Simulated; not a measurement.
**Computing U for Gd in GdTe in the rock-salt structure**

Aim: see how the computed U of Gd in GdTe in the rock-salt structure follows the conditions that the steps change.

Main program and level: unnamed code; functionals named at each step; plane waves, U on orthogonalised atomic orbitals unless named otherwise, collinear spin, no spin–orbit coupling.

## 1. Starting point

It takes space group Fm-3m (No. 225, cubic). Conventional cell: a = 6.081 Å, b = 6.081 Å, c = 6.081 Å, α = 90.00°, β = 90.00°, γ = 90.00°. Nearest to Gd lie 6 Te at 3.04 Å. Nearest to Te lie 6 Gd at 3.04 Å. rocksalt prototype, lattice guessed from radii. Farther neighbours and most contacts between anions are not listed.

This cell was built for the study (rocksalt prototype, lattice guessed from radii), not taken from an experiment; the compound need not form in this structure.

The parent cell was relaxed beforehand under LDA with U = 6 eV on Gd f, ortho-atomic projectors, from parallel moments.

## 2. Choosing the state

The response depends on the magnetic state, so a state is chosen first, with a typed U.

3 starts were run under PBEsol with U = 5.88 eV on Gd f, ortho-atomic projectors; the lowest per atom is taken, and its run is shown. Energies are taken at zero occupation width.

File input.yaml:

```yaml
crystal:
  lattice:
    - [0.0, 3.040706635, 3.040706635]
    - [3.040706635, 0.0, 3.040706635]
    - [6.08141327, 6.08141327, 0.0]
  atoms:
    - { symbol: Gd, position: [0.0, 0.0, 0.0], spin: 7.0 }
    - { symbol: Gd, position: [0.0, 0.0, 0.5], spin: -7.0 }
    - { symbol: Te, position: [0.5, 0.5, 0.25] }
    - { symbol: Te, position: [0.5, 0.5, 0.75] }
magnetization:
  spin_polarized: true
kpoints:
  mp_grid: { grid: [8, 8, 4] }
hamiltonian:
  xc: pbesol
  hubbard:
    sites: [{ species: Gd, l: f, u_eff: 5.88 }]
    projectors: ortho-atomic
scf:
  occupations: { method: fermi_dirac, width: 0.05 }
output:
  eigenvalues: true
  write_density: true
  write_potential: true
  elf: true
  volumetric_format: npy
```

Command:

```bash
dft run input.yaml --threads 4 --pin off --max-ram 8192MiB --backend cpu --events-out ev --progress --plain --runs-dir out
```

Numbers of over 12 decimals in the logs are rounded to 6 here.

The program printed:

```text
Engine: dft, aarch64-unknown-linux-gnu
Pseudopotentials: kind: paw
Pseudopotential: Gd, paw, valence charge 18, recommended cutoff 420 eV (normal), Gd.paw
Pseudopotential: Te, paw, valence charge 16, recommended cutoff 420 eV (normal), Te.paw
Functional definition: PBEsol
  exchange = pbesol_x
  correlation = pbesol_c
Crystal: 4 atoms, lattice volume = 112.456 Å³
Basis set: ecut = 420 eV, 2171 PW (Γ)
Bands: 50, of which v1, the nominal top of the filled ones, is band 34 counted from 1 (33 counted from 0)
Symmetry: 12 space group operations
Space group: R-3m (ITA 166), of the structure as read, at distance tolerance 4.8e-5 Å
Magnetic group: BNS 166.102 (UNI 1332), of the structure as read, at distance tolerance 4.8e-5 Å
k-points: 35 of 256
Non-local potential: Gd, projectors of the file, l = 0: 3, l = 1: 2, l = 2: 2, l = 3: 3
Non-local potential: Te, projectors of the file, l = 0: 2, l = 1: 2, l = 2: 2, l = 3: 2
PAW form: soft (Blöchl's): semilocal exchange-correlation on the pseudo side does not see the compensation charge
PAW frozen core: Gd, regenerated for the run's functional, and the local potential with it (the file was generated under x = pbe(κ = 0.804, μ = 0.219515), c = pbe(β = 0.066725))
PAW frozen core: Te, regenerated for the run's functional, and the local potential with it (the file was generated under x = pbe(κ = 0.804, μ = 0.219515), c = pbe(β = 0.066725))
PAW one-centre angular grid: Gd, 590 points (default); XC on 64 Gauss nodes
PAW one-centre angular grid: Te, 590 points (default); XC on 64 Gauss nodes
[...]
Absolute magnetization: 14.9265 μB (∫|ρ↑−ρ↓|, with the PAW one-centre terms)
Spin contamination: 7.1852 ħ² per cell (⟨S²⟩ above its minimum at these occupations)
Per-site moments (μB) at R_I (Å): [(7.174394, 1.254291), (-7.174394, 1.254291), (2.202434228101607e-18, 1.254291), (-2.0135292940279827e-17, 1.254291)]
Free energy (F): -32264.169112 eV
Harris-Foulkes:  -32264.169112 eV  (|F-HF|=8.51e-10)
Internal energy: -32264.144828 eV  (E = F + TS)
E sigma→0 (E₀):  -32264.156970 eV
Entropy (-TS):   -0.024284 eV (-6.071 meV/atom)
Fermi energy:    13.903813 eV
--- Per-component energies (eV) ---
  E_band       = -486.415136
  E_kinetic    = 1180.684279
  E_local      = -6199.715836  (includes V_loc(G=0)·N_el)
  E_nonlocal   = -39.305794
  E_hartree    = 3152.022002
  E_xc         = -716.517024
  E_vxc        = -721.836975  (∫ρ·V_xc dr)
  E_hubbard    = 0.253294  (on-site DFT+U / exact-exchange correction)
  E_vhub       = -40.835520  (the Hubbard potential's part of the band-sum identity)
  E_paw        = -21860.860365  (= ΣΔE_a)
  E_vpaw       = -969.447200  (= ΣTr[D̂ρ^β])
  E_aug_tail   = -0.000377  (compensation charges beyond the density's cutoff)
  E_ewald      = -7782.776980
  E_core_change = 2.071972  (= ΣΔE_core)
  E_smearing   = -0.024284  (= −TS)
  E_closure    = 0.000000  (closes the sum)
  Σ components = -32264.169112   (vs F -32264.169112, Δ=0.00e0)
--- Band table (eV; the first three rows and the last of 70) ---
  k-point 0 ↑: bands = [... 30 lower, 11.8886, 11.8991, 11.8991, 13.6276, 13.6276, 13.6385, 14.3864, 14.3864, ... 12 higher]
  k-point 1 ↑: bands = [... 30 lower, 10.8479, 11.3235, 11.3235, 13.8231, 13.8574, 13.8574, 14.9245, 15.1206, ... 12 higher]
  k-point 2 ↑: bands = [... 30 lower, 10.3427, 10.6123, 10.6123, 13.8836, 14.1754, 14.1754, 14.5670, 14.9935, ... 12 higher]
  k-point 34 ↓: bands = [... 30 lower, 9.6560, 9.8425, 9.8610, 14.5768, 14.8221, 14.8547, 15.1884, 15.8559, ... 12 higher]
Occupation matrices written to <dir>
[key lines of the parts left out:]
SCF converged after 10 iterations
Magnetization: 0.0000 μB (34.0000 up, 34.0000 down)
```

It took 5 s on 4 threads of Arm Neoverse V2, shared host; peak memory 0.74 GiB; 18 s of CPU time.

In the SCF lines HF is the Harris–Foulkes energy and dr2 the Hartree energy of the density residual, in eV; the loop may stop once dr2 is under the threshold and the program's other checks hold. Hψ counts applications of the Hamiltonian.

| start | atoms | final state | energy (meV an atom) |
| --- | --- | --- | --- |
| parallel + | 2 | ferromagnetic | 9.1 |
| compensated q=(0,0,1/2) +− | 4 | antiferromagnetic | 0.0 |
| compensated q=(0,1/2,1/2) +− | 4 | antiferromagnetic | 8.0 |

Spin moment in the sphere by atom:

| atom | spin moment in the sphere (μB) |
| --- | --- |
| Gd1 | 7.17 |
| Gd2 | -7.17 |
| Te3 | 0.00 |
| Te4 | 0.00 |

Spin density of the compensated q=(0,0,1/2) +− start:

Spin density in the ac plane at fractional y = 0.000, with atoms of Gd within 0.2 Å of it.

Values in e/Å³, 24 rows by 14 columns, each cell a mean:
```
 11   8   3   0   0   0   0   0   0   0   0   0   1   5
  3   3   2   0   0   0   0   0   0   0   0   0   0   1
  0   0   0   0   0   0   0   0   0   0   0   0   0   0
  0   0   0   0   0   0   0   0   0   0   0   0   0   0
  0   0   0   0   0   0   0   0   0   0   0   0   0   0
  0   0   0   0   0   0   0   0   0   0   0   0   0   0
  0   0   0   0   0   0   0   0   0   0   0   0   0   0
  0   0   0   0   0   0   0   0   0   0   0   0   0   0
  0   0   0   0   0   0   0   0   0   0   0   0   0   0
 -1   0   0   0   0   0   0   0   0   0   0   0  -1  -1
 -5  -2   0   0   0   0   0   0   0   0   0  -1  -4  -7
-13  -7  -1   0   0   0   0   0   0   0   0   0  -4 -11
-11  -8  -3   0   0   0   0   0   0   0   0   0  -1  -5
 -3  -3  -2   0   0   0   0   0   0   0   0   0   0  -1
  0   0   0   0   0   0   0   0   0   0   0   0   0   0
  0   0   0   0   0   0   0   0   0   0   0   0   0   0
  0   0   0   0   0   0   0   0   0   0   0   0   0   0
  0   0   0   0   0   0   0   0   0   0   0   0   0   0
  0   0   0   0   0   0   0   0   0   0   0   0   0   0
  0   0   0   0   0   0   0   0   0   0   0   0   0   0
  0   0   0   0   0   0   0   0   0   0   0   0   0   0
  1   0   0   0   0   0   0   0   0   0   0   0   1   1
  5   2   0   0   0   0   0   0   0   0   0   1   4   7
 13   7   1   0   0   0   0   0   0   0   0   0   4  11
```
Columns run along a (4.3 Å), rows up along c (8.6 Å). Atoms in or near the plane, at fractional coordinates: Gd at (0.00, 0.00), Gd at (0.00, 0.50).

## 3. LDA, q-mesh 2×2×1

U mends what the functional lacks, so it depends on the functional.

File input.yaml:

```yaml
crystal:
  lattice:
    - [0.0, 3.040706635, 3.040706635]
    - [3.040706635, 0.0, 3.040706635]
    - [6.08141327, 6.08141327, 0.0]
  atoms:
    - { symbol: Gd, position: [0.0, 0.0, 0.0], spin: 7.9 }
    - { symbol: Gd, position: [0.0, 0.0, 0.5], spin: -7.9 }
    - { symbol: Te, position: [0.5, 0.5, 0.25] }
    - { symbol: Te, position: [0.5, 0.5, 0.75] }
magnetization:
  spin_polarized: true
kpoints:
  mp_grid: { grid: [6, 6, 3] }
hamiltonian:
  xc: lda
  hubbard:
    sites: [{ species: Gd, l: f, u_eff: linear-response }]
    projectors: ortho-atomic
    lr: { qmesh: [2, 2, 1] }
scf:
  occupations: { method: fermi_dirac, width: 0.05 }
output:
  eigenvalues: true
```

The program printed:

```text
[...]
davidson cushion auto → off  (block headroom 17 ≥ Hubbard manifold empty extent 7; pin scf.eigensolver.cushion to override)
LR-U cycle 1: input U_eff = [0.000, 0.000] eV
Crystal: 4 atoms, lattice volume = 112.456 Å³
Basis set: ecut = 420 eV, 2171 PW (Γ)
Bands: 51, of which v1, the nominal top of the filled ones, is band 34 counted from 1 (33 counted from 0)
Symmetry: 12 space group operations
[...]
k-points: 16 of 108
[...]
Starting moments: Σ|m| = 15.8 μB on 2 of 4 sites
[...]
iter 1 solved again at ethr=6.04e-2 eV; its pass at ethr=1.00e-1 eV (dr2=4.11e1 eV) is discarded
SCF iter   1: F=—  HF=-31913.823674 eV  |F-HF|=—  |Δ(HF+E_count)|=         —  Δρ=1.40e-1 (↑1.40e-1 ↓1.40e-1)  dr2=4.06e1  dr2_m=1.29e1  M=0.000 μB ∫|m|=11.727 μB  β_m=0.30  ethr=6.04e-2  ⟨swp⟩=2.3  Hψ=3595  notcnv=0
[...]
spin=Collinear: Resta preconditioning applied to the charge; magnetization (m = ρ↑ − ρ↓) channel mixes plain (no charge-response kernel on spin).
SCF iter   2: F=—  HF=-31915.610088 eV  |F-HF|=—  |Δ(HF+E_count)|=    1.79e0  Δρ=1.49e-1 (↑1.49e-1 ↓1.49e-1)  dr2=1.04e1  dr2_m=1.95e1  M=0.000 μB ∫|m|=15.007 μB  β_m=1.00  ethr=5.96e-2  ⟨swp⟩=4.1  Hψ=2025  notcnv=0
[...]
SCF iter   7: F=—  HF=-31913.672750 eV  |F-HF|=—  |Δ(HF+E_count)|=   5.25e-1  Δρ=6.58e-3 (↑6.58e-3 ↓6.58e-3)  dr2=1.72e-1  dr2_m=4.89e-3  M=0.000 μB ∫|m|=14.201 μB  β_m=0.30  ethr=3.55e-4  ⟨swp⟩=2.1  Hψ=1632  notcnv=0
[...]
spin-set hold released at iteration 7 (site moments contracting): the magnetisation degrees of freedom join the quasi-Newton model from the next iteration; the mixer history was flushed
SCF iter   8: F=—  HF=-31913.931083 eV  |F-HF|=—  |Δ(HF+E_count)|=   2.58e-1  Δρ=4.91e-3 (↑4.91e-3 ↓4.91e-3)  dr2=1.56e-3  dr2_m=2.41e-2  M=0.000 μB ∫|m|=14.017 μB  β_m=0.52  ethr=2.52e-4  ⟨swp⟩=3.7  Hψ=1867  notcnv=0
[...]
SCF iter  22: F=-31914.184403 eV  HF=-31914.184403 eV  |F-HF|=1.09e-11  |Δ(HF+E_count)|=  3.64e-12  Δρ=2.60e-8 (↑2.60e-8 ↓2.60e-8)  dr2=3.61e-12  dr2_m=2.92e-14  M=0.000 μB ∫|m|=14.046 μB  ethr=1.00e-12  ⟨swp⟩=2.0  Hψ=1457  notcnv=0
SCF 1 converged in 22 iterations: F = -31914.184403 eV  dr2 = 3.61e-12
[...]
LR-U reference ψ shed before the perturbed-orbit SCFs — 0.05 GiB of wavefunction and exchange-operator storage released
NSCF: frozen V_eff on 16 k-points
[...]
DFPT response loops at q = (0, -0.5, 0) (fractional): preconditioner auto → Kerker (q_TF=auto, 2.509 Å⁻¹) (partly filled bands, converged f_vac=0.000); β = 1.00, the filter's whole step (`scf.mixing.beta` (0.30) is not read by the response loops under this deck's `scf.mixing.preconditioner`; to damp them name `kerker` or `kerker_dos`, under which they read `scf.mixing.beta`, and type it under 1.00, their step now; both keys bind the ground state too); Broyden in place of MSR1
[...]
LR-U cycle 1: largest |computed − input| of the U and V asked for = 4.9535 eV
LR-U result after 1 cycle(s), on the 2×2×1 q mesh at shift [0, 0, 0]:
  orbit [0]: n₀ = 7.2907, χ₀ = -1.0653 eV⁻¹, χ = -0.1689 eV⁻¹, U = 4.953 eV, projected Ū = 4.953 eV over the magnetic orbit of site 0 (written back: yes)
[...]
q = [0.0000, 0.0000, 0.0000], weight 0.2500: sites [0] shifted on 16 pairs of k-points with 51 bands, 8 passes, the loops' stops and last bands leave some 6.8e-5 eV⁻¹ in χ
[...]
SCF 2 converged in 12 iterations: F = -31913.431619 eV  dr2 = 3.98e-9
SCF converged after 12 iterations
Magnetization: 0.0000 μB (34.0000 up, 34.0000 down)
Absolute magnetization: 14.7769 μB (∫|ρ↑−ρ↓|, with the PAW one-centre terms)
[...]
Per-site moments (μB) at R_I (Å): [(7.138423, 1.254291), (-7.138423, 1.254291), (1.817669589910091e-18, 1.254291), (-1.946911588811275e-17, 1.254291)]
Free energy (F): -31913.431619 eV
[...]
Internal energy: -31913.417022 eV  (E = F + TS)
E sigma→0 (E₀):  -31913.424320 eV
Entropy (-TS):   -0.014598 eV (-3.649 meV/atom)
Fermi energy:    13.741695 eV
[...]
--- Band table (eV; the first three rows and the last of 32) ---
  k-point 0 ↑: bands = [... 30 lower, 11.7166, 11.7277, 11.7277, 13.4678, 13.4678, 13.4800, 14.2180, 14.2180, ... 13 higher]
  k-point 1 ↑: bands = [... 30 lower, 10.1651, 10.8761, 10.8761, 13.6880, 13.8275, 13.8275, 14.5248, 14.9974, ... 13 higher]
  k-point 2 ↑: bands = [... 30 lower, 10.1647, 10.8557, 10.8644, 13.6983, 13.8425, 13.8956, 14.4238, 15.0083, ... 13 higher]
  k-point 15 ↓: bands = [... 30 lower, 9.4673, 9.7183, 9.8487, 14.0054, 14.4995, 14.5557, 15.0749, 15.1311, ... 13 higher]
Occupation matrices written to <dir>
```

Elapsed: 40 s, on 4 threads; peak memory 1.1 GiB.

The response of each shell:

| site | electrons | χ₀ (1/eV) | χ (1/eV) | U (eV) |
| --- | --- | --- | --- | --- |
| Gd1 | 7.291 | -1.065 | -0.1689 | 4.95 |
| Gd2 | 7.291 | -1.065 | -0.1689 | 4.95 |

For Gd1 the on-site elements alone give 1/χ₀ − 1/χ = 4.98 eV, the inverses of the full matrices 4.88 eV, and the program reports 4.95 eV, after an interpolation towards a dense mesh that it makes on unshifted meshes and on single cells of several shells. The state, moments and gap printed next belong to the closing SCF at this U.

Numbers from this step:

```yaml
magnetization: 0 μB
final_state: antiferromagnetic
largest_moment: 7.138 μB
```

U on Gd is 4.95 eV.

## 4. PBE, q-mesh 2×2×1, isotropic strain to volume × 0.92

A change of volume alters both the overlap and the screening, so U need not stay put.

The cell differs from that of the last finished run.

input.yaml, as its differences from that of step 3:

```diff
@@ -2,5 +2,5 @@
   lattice:
-    - [0.0, 3.040706635, 3.040706635]
-    - [3.040706635, 0.0, 3.040706635]
-    - [6.08141327, 6.08141327, 0.0]
+    - [0.0, 2.957357297, 2.957357297]
+    - [2.957357297, 0.0, 2.957357297]
+    - [5.914714594, 5.914714594, 0.0]
   atoms:
@@ -15,3 +15,3 @@
 hamiltonian:
-  xc: lda
+  xc: pbe
   hubbard:
```

The program printed:

```text
[...]
LR-U cycle 1: input U_eff = [0.000, 0.000] eV
Crystal: 4 atoms, lattice volume = 103.460 Å³
Basis set: ecut = 420 eV, 1973 PW (Γ)
Bands: 51, of which v1, the nominal top of the filled ones, is band 34 counted from 1 (33 counted from 0)
Symmetry: 12 space group operations
[...]
k-points: 16 of 108
[...]
Starting moments: Σ|m| = 15.8 μB on 2 of 4 sites
[...]
SCF iter  20: F=-32629.479891 eV  HF=-32629.479891 eV  |F-HF|=3.64e-12  |Δ(HF+E_count)|=  2.18e-11  Δρ=4.86e-8 (↑4.86e-8 ↓4.86e-8)  dr2=8.06e-13  dr2_m=1.89e-12  M=0.000 μB ∫|m|=14.217 μB  ethr=1.00e-12  ⟨swp⟩=2.0  Hψ=1410  notcnv=0
SCF 1 converged in 20 iterations: F = -32629.479891 eV  dr2 = 8.06e-13
[...]
LR-U cycle 1: largest |computed − input| of the U and V asked for = 4.6419 eV
LR-U result after 1 cycle(s), on the 2×2×1 q mesh at shift [0, 0, 0]:
[...]
SCF 2 converged in 13 iterations: F = -32628.826799 eV  dr2 = 4.93e-8
[...]
SCF converged after 13 iterations
Magnetization: 0.0000 μB (34.0000 up, 34.0000 down)
Absolute magnetization: 14.8056 μB (∫|ρ↑−ρ↓|, with the PAW one-centre terms)
[...]
Per-site moments (μB) at R_I (Å): [(7.121276, 1.219910), (-7.121276, 1.219910), (-2.489607179768164e-18, 1.219910), (-1.504237553262942e-17, 1.219910)]
Free energy (F): -32628.826799 eV
[...]
Internal energy: -32628.813082 eV  (E = F + TS)
E sigma→0 (E₀):  -32628.819940 eV
Entropy (-TS):   -0.013717 eV (-3.429 meV/atom)
Fermi energy:    15.400019 eV
[...]
--- Band table (eV; the first three rows and the last of 32) ---
  k-point 0 ↑: bands = [... 30 lower, 13.4859, 13.5036, 13.5036, 15.0764, 15.0764, 15.0881, 15.9415, 15.9415, ... 13 higher]
  k-point 1 ↑: bands = [... 30 lower, 11.8158, 12.5076, 12.5076, 15.3527, 15.4774, 15.4774, 16.3210, 16.8241, ... 13 higher]
  k-point 2 ↑: bands = [... 30 lower, 11.8132, 12.4808, 12.4928, 15.3557, 15.5198, 15.5555, 16.1655, 16.8883, ... 13 higher]
  k-point 15 ↓: bands = [... 30 lower, 11.0003, 11.2527, 11.3854, 15.7031, 16.2601, 16.3241, 16.9927, 17.0360, ... 13 higher]
Occupation matrices written to <dir>
```

The job ended after 37 s (4 threads; peak memory 1 GiB).

The response of each shell:

| site | electrons | χ₀ (1/eV) | χ (1/eV) | U (eV) |
| --- | --- | --- | --- | --- |
| Gd1 | 7.246 | -0.5624 | -0.1550 | 4.64 |
| Gd2 | 7.246 | -0.5624 | -0.1550 | 4.64 |

For Gd1 the on-site elements alone give 1/χ₀ − 1/χ = 4.67 eV, the inverses of the full matrices 4.59 eV, and the program reports 4.64 eV, after an interpolation towards a dense mesh that it makes on unshifted meshes and on single cells of several shells. The state, moments and gap printed next belong to the closing SCF at this U.

This step gave:

| Quantity | Value |
| --- | --- |
| magnetization | 0 μB |
| final state | antiferromagnetic |
| largest moment | 7.121 μB |

U on Gd is 4.64 eV. No earlier run differs from this one in a single respect, so no shift is read off.

## 5. PBE, q-mesh 2×2×1, 0.25 electrons a magnetic atom

Added charge changes the screening, and the filling of the shell where it goes there.

input.yaml, the sections that differ from step 4:

```yaml
crystal:
  lattice:
    - [0.0, 3.040706635, 3.040706635]
    - [3.040706635, 0.0, 3.040706635]
    - [6.08141327, 6.08141327, 0.0]
  atoms:
    - { symbol: Gd, position: [0.0, 0.0, 0.0], spin: 7.9 }
    - { symbol: Gd, position: [0.0, 0.0, 0.5], spin: -7.9 }
    - { symbol: Te, position: [0.5, 0.5, 0.25] }
    - { symbol: Te, position: [0.5, 0.5, 0.75] }
total_charge: -0.5
scf:
  occupations: { method: fermi_dirac, width: 0.1 }
# magnetization, kpoints, hamiltonian, output: as in step 4
```

The program printed:

```text
[...]
LR-U cycle 1: input U_eff = [0.000, 0.000] eV
Crystal: 4 atoms, lattice volume = 112.456 Å³
Basis set: ecut = 420 eV, 2171 PW (Γ)
Bands: 51, of which v1, the nominal top of the filled ones, is band 34 counted from 1 (33 counted from 0)
Symmetry: 12 space group operations
[...]
k-points: 16 of 108
[...]
Starting moments: Σ|m| = 15.8 μB on 2 of 4 sites
[...]
k-point 1 ↑: bands = [... 30 lower, 10.3948, 11.1064, 11.1064, 13.9384, 14.1120, 14.1120, 14.8723, 15.4412, ... 13 higher]
  k-point 2 ↑: bands = [... 30 lower, 10.3893, 11.0847, 11.0920, 13.9554, 14.1342, 14.2006, 14.7971, 15.4589, ... 13 higher]
  k-point 15 ↓: bands = [... 30 lower, 9.6641, 9.9383, 10.0747, 14.2979, 14.8089, 14.8836, 15.5952, 15.6423, ... 13 higher]
Occupation matrices written to <dir>
[key lines of the parts left out:]
SCF converged after 14 iterations
Magnetization: 0.0000 μB (34.2500 up, 34.2500 down)
Free energy (F): -32622.256060 eV
Fermi energy:    14.295010 eV
```

Run time: 50 s. Hardware: 4 threads; peak memory 1.1 GiB; 3.2 min of CPU time.

The response of each shell:

| site | electrons | χ₀ (1/eV) | χ (1/eV) | U (eV) |
| --- | --- | --- | --- | --- |
| Gd1 | 7.316 | -1.154 | -0.1765 | 4.77 |
| Gd2 | 7.316 | -1.154 | -0.1765 | 4.77 |

For Gd1 the on-site elements alone give 1/χ₀ − 1/χ = 4.80 eV, the inverses of the full matrices 4.70 eV, and the program reports 4.77 eV, after an interpolation towards a dense mesh that it makes on unshifted meshes and on single cells of several shells. The state, moments and gap printed next belong to the closing SCF at this U.

Read from the output:

```yaml
magnetization: 0 μB
final_state: antiferromagnetic
largest_moment: 7.212 μB
```

U on Gd is 4.77 eV. No earlier run differs from this one in a single respect, so no shift is read off.

(Continued in part 2 of 3.)

[Logs and program files are shortened in this print: banners, set-up blocks, solver, clock and traceback lines can be left out without a mark of their own.]

[Logs are printed without paths, hosts, clocks, repeated set-up lines and the standing remarks that a program may print on its own settings, such as how far it seeks lower states.]

[Hosts, paths, dates, database ids (printed as entryN), source tags and the programs' standing remarks are cut or masked in the printed files.]

[Where a cell is said to come from a database of computed structures, the database is the Materials Project.]
